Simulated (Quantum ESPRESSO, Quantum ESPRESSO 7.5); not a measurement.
# ordered Ga(1-x)Al(x)As in the cubic cell, stepped through the share x of Al

What law, if any, do the results for ordered Ga(1-x)Al(x)As in the cubic cell follow against the share x of Al?

Calculated with Quantum ESPRESSO 7.5; plane-wave DFT, LDA, GBRV ultrasoft pseudopotentials.

Report form: the programs' logs are mostly left out.

## (1) The structure

It takes space group F-43m (No. 216, cubic). The conventional cell has a = 5.646 Å, b = 5.646 Å, c = 5.646 Å, α = 90.00°, β = 90.00°, γ = 90.00°. Nearest to Ga lie 4 As at 2.45 Å. Nearest to As lie 4 Ga at 2.45 Å. Farther neighbours are not listed.

Set-up: Conventional cubic cells; the three axes and the atoms relax, the angles stay right. pwcond (ikind = 0) gives the complex bands along [001] at three points across. Fixed occupations.

## (2) Relaxing cell and ions, 0

What the set-up leaves free in this member is relaxed.

m0.relax.in reads:

```
&control
  prefix = 'm0.relax'
  outdir = './out'
  pseudo_dir = './pseudo'
  nstep = 60
  forc_conv_thr = 0.0004
  calculation = 'vc-relax'
/
&system
  ibrav = 0
  nat = 8
  ntyp = 2
  ecutwfc = 50
  ecutrho = 250
  occupations = 'fixed'
/
&electrons
  conv_thr = 1e-10
  mixing_beta = 0.6
  electron_maxstep = 120
/
&ions
/
&cell
  cell_dofree = 'xyz'
  press_conv_thr = 0.3
/
ATOMIC_SPECIES
  Ga  69.7230  ga_lda_v1.4.uspp.F.UPF
  As  74.9216  as_lda_v1.uspp.F.UPF
CELL_PARAMETERS angstrom
  5.64650000000000 0.00000000000000 0.00000000000000
  0.00000000000000 5.64650000000000 0.00000000000000
  0.00000000000000 0.00000000000000 5.64650000000000
ATOMIC_POSITIONS crystal
  Ga  0.000000000000 0.000000000000 0.000000000000
  Ga  0.500000000000 0.500000000000 0.000000000000
  Ga  0.500000000000 0.000000000000 0.500000000000
  Ga  0.000000000000 0.500000000000 0.500000000000
  As  0.250000000000 0.250000000000 0.250000000000
  As  0.750000000000 0.750000000000 0.250000000000
  As  0.750000000000 0.250000000000 0.750000000000
  As  0.250000000000 0.750000000000 0.750000000000
K_POINTS automatic
  4 4 4 0 0 0
```

The run is started by

```
OMP_NUM_THREADS=1 mpirun -n 4 pw.x -nk 4 -in m0.relax.in > m0.relax.out
```

Elapsed: 2.4 min, on 4 MPI ranks of Arm Neoverse V2, shared host; peak memory 0.71 GiB; 9.5 min of CPU time.

The steps of the relaxation:

```tsv
step	energy less that of the first step (eV)	largest force (eV/Å)	volume (Å³)
1	0.0000	0.0000	180.03
2	-0.0102	0.0000	178.68
3	-0.0166	0.0000	176.67
4	-0.0167	0.0000	176.42
5	-0.0134	0.0000	176.42
```

```tsv
conventional cell, symmetrised	before	after	change
a (Å)	5.646	5.609	-0.7 %
b (Å)	5.646	5.609	-0.7 %
c (Å)	5.646	5.609	-0.7 %
volume (Å³/atom)	22.50	22.05	-2.0 %
```

 The last row is no step: it is a fresh SCF in the final cell with a new plane-wave basis, +3 meV from the row before.

Read from the output:

- free energy: -24752.9373 eV
- valence top, on the run's zero: 7.285 eV

## (3) SCF with pw.x, 0

The self-consistent run of this member.

m0.scf.in reads:

```
&control
  prefix = 'm0.scf'
  outdir = './out'
  pseudo_dir = './pseudo'
  calculation = 'scf'
  tprnfor = .true.
/
&system
  ibrav = 0
  nat = 8
  ntyp = 2
  ecutwfc = 40
  ecutrho = 200
  occupations = 'fixed'
  nbnd = 52
/
&electrons
  conv_thr = 1e-09
  mixing_beta = 0.6
  electron_maxstep = 120
/
ATOMIC_SPECIES
  Ga  69.7230  ga_lda_v1.4.uspp.F.UPF
  As  74.9216  as_lda_v1.uspp.F.UPF
CELL_PARAMETERS angstrom
  5.60851547300000 0.00000000000000 0.00000000000000
  0.00000000000000 5.60851547300000 0.00000000000000
  0.00000000000000 0.00000000000000 5.60851547300000
ATOMIC_POSITIONS crystal
  Ga  0.000000000000 0.000000000000 0.000000000000
  Ga  0.500000000000 0.500000000000 0.000000000000
  Ga  0.500000000000 0.000000000000 0.500000000000
  Ga  0.000000000000 0.500000000000 0.500000000000
  As  0.250000000700 0.250000000700 0.250000000700
  As  0.749999999300 0.749999999300 0.250000000700
  As  0.749999999300 0.250000000700 0.749999999300
  As  0.250000000700 0.749999999300 0.749999999300
K_POINTS automatic
  6 6 6 0 0 0
```

The run is started by

```
OMP_NUM_THREADS=1 mpirun -n 4 pw.x -nk 4 -in m0.scf.in > m0.scf.out
```

Run time: 41 s. Hardware: 4 MPI ranks; peak memory 0.57 GiB; 2.8 min of CPU time.

Read from the output:

| Property | Result |
| --- | --- |
| free energy | -24752.8167 eV |
| valence top, on the run's zero | 7.282 eV |
| conduction bottom, on the run's zero | 7.752 eV |
| gap by band count | 0.4697 eV |

## (4) Complex bands with pwcond.x, 0

pwcond with ikind = 0 solves for the decaying states at each energy.

m0.cbs.in reads:

```
&inputcond
  outdir = './out'
  prefixl = 'm0.scf'
  band_file = 'm0.cbs'
  ikind = 0
  ewind = 4.0
  epsproj = 1e-05
  nz1 = 7
  energy0 = 3.5
  denergy = -0.1
/
3
  0.00000000 0.00000000 1.00000000
  0.50000000 0.00000000 1.00000000
  0.50000000 0.50000000 1.00000000
46
```

The run is started by

```
OMP_NUM_THREADS=1 mpirun -n 4 pwcond.x -in m0.cbs.in > m0.cbs.out
```

Elapsed: 28 min, on 4 MPI ranks; peak memory 0.73 GiB; 1.9 h of CPU time.

The run finished, but its numbers are not taken as the system's. The fault: open channels inside the gap, a failure of the reduced basis.

## (5) Variable-cell relaxation, 0.25

System of this step: Ga(1-x)Al(x)As, x = 1/4, cubic cell. Symmetry: P-43m, No. 215, cubic system. Conventional cell: a = 5.642 Å, b = 5.642 Å, c = 5.642 Å, α = 90.00°, β = 90.00°, γ = 90.00°. Nearest to Al lie 4 As at 2.44 Å. Nearest to Ga lie 4 As at 2.44 Å. As has 1 Al at 2.44 Å and 3 Ga at 2.44 Å nearest. Farther neighbours are not listed.

m1.relax.in reads:

```
&control
  prefix = 'm1.relax'
  outdir = './out'
  pseudo_dir = './pseudo'
  nstep = 60
  forc_conv_thr = 0.0004
  calculation = 'vc-relax'
/
&system
  ibrav = 0
  nat = 8
  ntyp = 3
  ecutwfc = 50
  ecutrho = 250
  occupations = 'fixed'
/
&electrons
  conv_thr = 1e-10
  mixing_beta = 0.6
  electron_maxstep = 120
/
&ions
/
&cell
  cell_dofree = 'xyz'
  press_conv_thr = 0.3
/
ATOMIC_SPECIES
  Al  26.9815  al_lda_v1.uspp.F.UPF
  Ga  69.7230  ga_lda_v1.4.uspp.F.UPF
  As  74.9216  as_lda_v1.uspp.F.UPF
CELL_PARAMETERS angstrom
  5.64159000000000 0.00000000000000 0.00000000000000
  0.00000000000000 5.64159000000000 0.00000000000000
  0.00000000000000 0.00000000000000 5.64159000000000
ATOMIC_POSITIONS crystal
  Al  0.000000000000 0.000000000000 0.000000000000
  Ga  0.500000000000 0.500000000000 0.000000000000
  Ga  0.500000000000 0.000000000000 0.500000000000
  Ga  0.000000000000 0.500000000000 0.500000000000
  As  0.250000000000 0.250000000000 0.250000000000
  As  0.750000000000 0.750000000000 0.250000000000
  As  0.750000000000 0.250000000000 0.750000000000
  As  0.250000000000 0.750000000000 0.750000000000
K_POINTS automatic
  4 4 4 0 0 0
```

The run is started by

```
OMP_NUM_THREADS=1 mpirun -n 4 pw.x -nk 4 -in m1.relax.in > m1.relax.out
```

Run time: 1.9 min. Hardware: 4 MPI ranks; peak memory 0.69 GiB; 7.6 min of CPU time.

The steps of the relaxation:

```tsv
step	energy less that of the first step (eV)	largest force (eV/Å)	volume (Å³)
1	0.0000	0.0109	179.56
2	-0.0047	0.0084	178.64
3	-0.0076	0.0034	177.26
4	-0.0076	0.0021	177.13
5	-0.0058	0.0021	177.13
```

```tsv
conventional cell, symmetrised	before	after	change
a (Å)	5.642	5.616	-0.5 %
b (Å)	5.642	5.616	-0.5 %
c (Å)	5.642	5.616	-0.5 %
volume (Å³/atom)	22.44	22.14	-1.4 %
```

 The last row is no step: it is a fresh SCF in the final cell with a new plane-wave basis, +2 meV from the row before.

This step gave:

```
free energy                    : -19197.5887 eV
valence top, on the run's zero : 6.624 eV
```

## (6) Self-consistent run, 0.25

m1.scf.in reads:

```
&control
  prefix = 'm1.scf'
  outdir = './out'
  pseudo_dir = './pseudo'
  calculation = 'scf'
  tprnfor = .true.
/
&system
  ibrav = 0
  nat = 8
  ntyp = 3
  ecutwfc = 40
  ecutrho = 200
  occupations = 'fixed'
  nbnd = 44
/
&electrons
  conv_thr = 1e-09
  mixing_beta = 0.6
  electron_maxstep = 120
/
ATOMIC_SPECIES
  Al  26.9815  al_lda_v1.uspp.F.UPF
  Ga  69.7230  ga_lda_v1.4.uspp.F.UPF
  As  74.9216  as_lda_v1.uspp.F.UPF
CELL_PARAMETERS angstrom
  5.61602461000000 0.00000000000000 0.00000000000000
  0.00000000000000 5.61602461000000 0.00000000000000
  0.00000000000000 0.00000000000000 5.61602461000000
ATOMIC_POSITIONS crystal
  Al  0.000000000000 0.000000000000 0.000000000000
  Ga  0.500000000000 0.500000000000 0.000000000000
  Ga  0.500000000000 0.000000000000 0.500000000000
  Ga  0.000000000000 0.500000000000 0.500000000000
  As  0.250075451500 0.250075451500 0.250075451500
  As  0.749924548500 0.749924548500 0.250075451500
  As  0.749924548500 0.250075451500 0.749924548500
  As  0.250075451500 0.749924548500 0.749924548500
K_POINTS automatic
  6 6 6 0 0 0
```

The run is started by

```
OMP_NUM_THREADS=1 mpirun -n 4 pw.x -nk 4 -in m1.scf.in > m1.scf.out
```

The job ended after 32 s (4 MPI ranks; peak memory 0.59 GiB; 2.1 min of CPU time).

This step gave:

- free energy: -19197.4982 eV
- valence top, on the run's zero: 6.622 eV
- conduction bottom, on the run's zero: 7.405 eV
- gap by band count: 0.7832 eV

## (7) Complex bands with pwcond.x, 0.25

m1.cbs.in reads:

```
&inputcond
  outdir = './out'
  prefixl = 'm1.scf'
  band_file = 'm1.cbs'
  ikind = 0
  ewind = 4.0
  epsproj = 1e-05
  nz1 = 7
  energy0 = 3.5
  denergy = -0.1
/
3
  0.00000000 0.00000000 1.00000000
  0.50000000 0.00000000 1.00000000
  0.50000000 0.50000000 1.00000000
46
```

The run is started by

```
OMP_NUM_THREADS=1 mpirun -n 4 pwcond.x -in m1.cbs.in > m1.cbs.out
```

Run time: 28 min. Hardware: 4 MPI ranks; peak memory 0.72 GiB; 1.9 h of CPU time.

K across = (0, 0) in the cell's reciprocal vectors; values within 0.0025 1/Å of each other count once, columns are sorted by size at each energy, a dash where no further value was kept. Table of Im kz of the slowest decaying states by energy, zero at the highest filled level of the SCF mesh:

```tsv
energy (eV)	decay 1 (Å⁻¹)	decay 2 (Å⁻¹)	decay 3 (Å⁻¹)
-1.00	0.268	0.283	0.294
-0.80	0.268	0.281	0.297
-0.60	0.266	0.276	0.297
-0.40	0.262	0.269	0.294
-0.10	0.251	0.254	0.287
0.00	0.008	0.013	0.246
0.10	0.034	0.098	0.239
0.30	0.049	0.166	0.22
0.50	0.048	0.202	0.212
0.70	0.031	0.193	0.204
0.90	0.16	0.169	0.237
1.10	0.117	0.139	0.215
1.40	0.051	0.062	0.261
1.60	0.23	0.271	1.34
1.80	0.191	0.272	1.33
2.00	0.029	0.143	0.271
2.20	0.071	0.266	1.30
2.40	0.259	1.28	1.50
2.60	0.249	1.26	1.48
2.90	0.042	0.227	1.24
3.10	0.207	1.22	1.43
3.30	0.01	0.181	1.20
3.50	0.061	0.148	1.19
```

## (8) Variable-cell relaxation, 0.5

System of this step: Ga(1-x)Al(x)As, x = 2/4, cubic cell. Symmetry: P-4m2, No. 115, tetragonal system. Conventional cell: a = 3.986 Å, b = 3.986 Å, c = 5.637 Å, α = 90.00°, β = 90.00°, γ = 90.00°. Nearest to Al lie 4 As at 2.44 Å. Nearest to Ga lie 4 As at 2.44 Å. As has 2 Al at 2.44 Å and 2 Ga at 2.44 Å nearest. Farther neighbours are not listed.

m2.relax.in reads:

```
&control
  prefix = 'm2.relax'
  outdir = './out'
  pseudo_dir = './pseudo'
  nstep = 60
  forc_conv_thr = 0.0004
  calculation = 'vc-relax'
/
&system
  ibrav = 0
  nat = 8
  ntyp = 3
  ecutwfc = 50
  ecutrho = 250
  occupations = 'fixed'
/
&electrons
  conv_thr = 1e-10
  mixing_beta = 0.6
  electron_maxstep = 120
/
&ions
/
&cell
  cell_dofree = 'xyz'
  press_conv_thr = 0.3
/
ATOMIC_SPECIES
  Al  26.9815  al_lda_v1.uspp.F.UPF
  Ga  69.7230  ga_lda_v1.4.uspp.F.UPF
  As  74.9216  as_lda_v1.uspp.F.UPF
CELL_PARAMETERS angstrom
  5.63668000000000 0.00000000000000 0.00000000000000
  0.00000000000000 5.63668000000000 0.00000000000000
  0.00000000000000 0.00000000000000 5.63668000000000
ATOMIC_POSITIONS crystal
  Al  0.000000000000 0.000000000000 0.000000000000
  Ga  0.500000000000 0.500000000000 0.000000000000
  Al  0.500000000000 0.000000000000 0.500000000000
  Ga  0.000000000000 0.500000000000 0.500000000000
  As  0.250000000000 0.250000000000 0.250000000000
  As  0.750000000000 0.750000000000 0.250000000000
  As  0.750000000000 0.250000000000 0.750000000000
  As  0.250000000000 0.750000000000 0.750000000000
K_POINTS automatic
  4 4 4 0 0 0
```

The run is started by

```
OMP_NUM_THREADS=1 mpirun -n 4 pw.x -nk 4 -in m2.relax.in > m2.relax.out
```

The job ended after 2.3 min (4 MPI ranks; peak memory 0.75 GiB; 9.1 min of CPU time).

Relaxation path:

```tsv
step	energy less that of the first step (eV)	largest force (eV/Å)	volume (Å³)
1	0.0000	0.0037	179.09
2	-0.0013	0.0030	178.60
3	-0.0021	0.0014	177.89
4	-0.0021	0.0008	177.80
5	-0.0014	0.0008	177.80
```

```tsv
cell as run	before	after	change
a (Å)	5.637	5.624	-0.2 %
b (Å)	5.637	5.622	-0.3 %
c (Å)	5.637	5.624	-0.2 %
volume (Å³/atom)	22.39	22.22	-0.7 %
```

 The last row is no step: it is a fresh SCF in the final cell with a new plane-wave basis, +1 meV from the row before.

Read from the output:

* free energy: -13642.2595 eV
* valence top, on the run's zero: 5.999 eV

## (9) Ground state, 0.5

m2.scf.in reads:

```
&control
  prefix = 'm2.scf'
  outdir = './out'
  pseudo_dir = './pseudo'
  calculation = 'scf'
  tprnfor = .true.
/
&system
  ibrav = 0
  nat = 8
  ntyp = 3
  ecutwfc = 40
  ecutrho = 200
  occupations = 'fixed'
  nbnd = 36
/
&electrons
  conv_thr = 1e-09
  mixing_beta = 0.6
  electron_maxstep = 120
/
ATOMIC_SPECIES
  Al  26.9815  al_lda_v1.uspp.F.UPF
  Ga  69.7230  ga_lda_v1.4.uspp.F.UPF
  As  74.9216  as_lda_v1.uspp.F.UPF
CELL_PARAMETERS angstrom
  5.62379808600000 0.00000000000000 0.00000000000000
  0.00000000000000 5.62173220500000 0.00000000000000
  0.00000000000000 0.00000000000000 5.62379808600000
ATOMIC_POSITIONS crystal
  Al  0.000000000000 0.000000000000 0.000000000000
  Ga  0.500000000000 0.500000000000 0.000000000000
  Al  0.500000000000 0.000000000000 0.500000000000
  Ga  0.000000000000 0.500000000000 0.500000000000
  As  0.250000000200 0.250046422000 0.250000000200
  As  0.749999999800 0.749953578000 0.250000000200
  As  0.749999999800 0.250046422000 0.749999999800
  As  0.250000000200 0.749953578000 0.749999999800
K_POINTS automatic
  6 6 6 0 0 0
```

The run is started by

```
OMP_NUM_THREADS=1 mpirun -n 4 pw.x -nk 4 -in m2.scf.in > m2.scf.out
```

It took 43 s on 4 MPI ranks; peak memory 0.65 GiB; 2.8 min of CPU time.

Numbers from this step:

| Item | Value |
| --- | --- |
| free energy | -13642.2004 eV |
| valence top, on the run's zero | 5.997 eV |
| conduction bottom, on the run's zero | 7.000 eV |
| gap by band count | 1.002 eV |

## (10) Complex band structure, 0.5

m2.cbs.in reads:

```
&inputcond
  outdir = './out'
  prefixl = 'm2.scf'
  band_file = 'm2.cbs'
  ikind = 0
  ewind = 4.0
  epsproj = 1e-05
  nz1 = 7
  energy0 = 3.5
  denergy = -0.1
/
3
  0.00000000 0.00000000 1.00000000
  0.50000000 0.00000000 1.00000000
  0.50000000 0.50000000 1.00000000
46
```

The run is started by

```
OMP_NUM_THREADS=1 mpirun -n 4 pwcond.x -in m2.cbs.in > m2.cbs.out
```

Run time: 21 min. Hardware: 4 MPI ranks; peak memory 0.71 GiB.

K across = (0, 0) in the cell's reciprocal vectors; values within 0.0025 1/Å of each other count once, columns are sorted by size at each energy, a dash where no further value was kept. Im kz of the slowest decaying states against energy, zero at the highest filled level of the SCF mesh:

```tsv
energy (eV)	decay 1 (Å⁻¹)	decay 2 (Å⁻¹)	decay 3 (Å⁻¹)
-1.00	0.277	0.748	-
-0.80	0.276	0.281	-
-0.70	0.274	0.281	-
-0.50	0.268	0.271	0.28
-0.40	0.264	0.268	0.279
-0.20	0.253	0.259	0.274
-0.10	0.246	0.254	0.271
0.00	0.009	0.012	0.076
0.10	0.041	0.1	0.132
0.20	0.054	0.139	0.18
0.40	0.066	0.188	0.207
0.60	0.067	0.194	0.212
0.70	0.063	0.181	0.212
0.90	0.044	0.151	0.179
1.00	0.02	0.132	0.156
1.20	0.078	0.104	0.127
1.30	0.014	0.066	0.184
1.50	0.159	0.279	0.285
1.60	0.145	0.278	0.282
1.80	0.11	0.233	0.284
1.90	0.086	0.207	0.284
2.10	0.148	0.282	0.286
2.30	0.046	0.277	0.28
2.40	0.274	0.277	1.30
2.60	0.264	0.267	1.28
2.70	0.259	1.27	1.28
2.90	0.032	0.245	1.25
3.00	0.038	0.236	1.24
3.20	0.216	1.23	1.23
3.30	0.004	0.204	1.22
3.50	0.175	1.2	1.21
```

## (11) Variable-cell relaxation, 0.75

System of this step: Ga(1-x)Al(x)As, x = 3/4, cubic cell. Symmetry: P-43m, No. 215, cubic system. Conventional cell: a = 5.632 Å, b = 5.632 Å, c = 5.632 Å, α = 90.00°, β = 90.00°, γ = 90.00°. Al has 4 As at 2.44 Å nearest. Nearest to Ga lie 4 As at 2.44 Å. Nearest to As lie 3 Al at 2.44 Å and 1 Ga at 2.44 Å. Farther neighbours are not listed.

m3.relax.in reads:

```
&control
  prefix = 'm3.relax'
  outdir = './out'
  pseudo_dir = './pseudo'
  nstep = 60
  forc_conv_thr = 0.0004
  calculation = 'vc-relax'
/
&system
  ibrav = 0
  nat = 8
  ntyp = 3
  ecutwfc = 50
  ecutrho = 250
  occupations = 'fixed'
/
&electrons
  conv_thr = 1e-10
  mixing_beta = 0.6
  electron_maxstep = 120
/
&ions
/
&cell
  cell_dofree = 'xyz'
  press_conv_thr = 0.3
/
ATOMIC_SPECIES
  Al  26.9815  al_lda_v1.uspp.F.UPF
  Ga  69.7230  ga_lda_v1.4.uspp.F.UPF
  As  74.9216  as_lda_v1.uspp.F.UPF
CELL_PARAMETERS angstrom
  5.63177000000000 0.00000000000000 0.00000000000000
  0.00000000000000 5.63177000000000 0.00000000000000
  0.00000000000000 0.00000000000000 5.63177000000000
ATOMIC_POSITIONS crystal
  Al  0.000000000000 0.000000000000 0.000000000000
  Al  0.500000000000 0.500000000000 0.000000000000
  Al  0.500000000000 0.000000000000 0.500000000000
  Ga  0.000000000000 0.500000000000 0.500000000000
  As  0.250000000000 0.250000000000 0.250000000000
  As  0.750000000000 0.750000000000 0.250000000000
  As  0.750000000000 0.250000000000 0.750000000000
  As  0.250000000000 0.750000000000 0.750000000000
K_POINTS automatic
  4 4 4 0 0 0
```

The run is started by

```
OMP_NUM_THREADS=1 mpirun -n 4 pw.x -nk 4 -in m3.relax.in > m3.relax.out
```

Run time: 61 s. Hardware: 4 MPI ranks; peak memory 0.7 GiB.

Little changed from the start: no atom moved by 0.005 Å and no cell edge by 0.1 %.

 The last row is no step: it is a fresh SCF in the final cell with a new plane-wave basis, +0 meV from the row before.

Numbers from this step:

| Property | Result |
| --- | --- |
| free energy | -8086.9491 eV |
| valence top, on the run's zero | 5.359 eV |

## (12) Self-consistent run, 0.75

m3.scf.in reads:

```
&control
  prefix = 'm3.scf'
  outdir = './out'
  pseudo_dir = './pseudo'
  calculation = 'scf'
  tprnfor = .true.
/
&system
  ibrav = 0
  nat = 8
  ntyp = 3
  ecutwfc = 40
  ecutrho = 200
  occupations = 'fixed'
  nbnd = 28
/
&electrons
  conv_thr = 1e-09
  mixing_beta = 0.6
  electron_maxstep = 120
/
ATOMIC_SPECIES
  Al  26.9815  al_lda_v1.uspp.F.UPF
  Ga  69.7230  ga_lda_v1.4.uspp.F.UPF
  As  74.9216  as_lda_v1.uspp.F.UPF
CELL_PARAMETERS angstrom
  5.62980176900000 0.00000000000000 0.00000000000000
  0.00000000000000 5.62980176900000 0.00000000000000
  0.00000000000000 0.00000000000000 5.62980176900000
ATOMIC_POSITIONS crystal
  Al  0.000000000000 0.000000000000 0.000000000000
  Al  0.500000000000 0.500000000000 0.000000000000
  Al  0.500000000000 0.000000000000 0.500000000000
  Ga  0.000000000000 0.500000000000 0.500000000000
  As  0.250036692200 0.249963307800 0.249963307800
  As  0.749963307800 0.750036692200 0.249963307800
  As  0.749963307800 0.249963307800 0.750036692200
  As  0.250036692200 0.750036692200 0.750036692200
K_POINTS automatic
  6 6 6 0 0 0
```

The run is started by

```
OMP_NUM_THREADS=1 mpirun -n 4 pw.x -nk 4 -in m3.scf.in > m3.scf.out
```

Elapsed: 20 s, on 4 MPI ranks; peak memory 0.48 GiB; 79 s of CPU time.

Numbers from this step:

```
free energy                          : -8086.9221 eV
valence top, on the run's zero       : 5.358 eV
conduction bottom, on the run's zero : 6.406 eV
gap by band count                    : 1.048 eV
```

## (13) Complex band structure, 0.75

m3.cbs.in reads:

```
&inputcond
  outdir = './out'
  prefixl = 'm3.scf'
  band_file = 'm3.cbs'
  ikind = 0
  ewind = 4.0
  epsproj = 1e-05
  nz1 = 7
  energy0 = 3.5
  denergy = -0.1
/
3
  0.00000000 0.00000000 1.00000000
  0.50000000 0.00000000 1.00000000
  0.50000000 0.50000000 1.00000000
46
```

The run is started by

```
OMP_NUM_THREADS=1 mpirun -n 4 pwcond.x -in m3.cbs.in > m3.cbs.out
```

The job ended after 20 min (4 MPI ranks; peak memory 0.7 GiB; 79 min of CPU time).

(Continued in part 2 of 2.)

[Logs are printed without paths, hosts, clocks, repeated set-up lines and the standing remarks that a program may print on its own settings, such as how far it seeks lower states.]

[Hosts, paths, dates, database ids (printed as entryN), source tags and the programs' standing remarks are cut or masked in the printed files.]

[Maps of the electrostatic potential energy from the unnamed code leave out the sawtooth potential of an applied field or a dipole correction, so their vacuum need not be flat; planar profiles and work functions include it.]
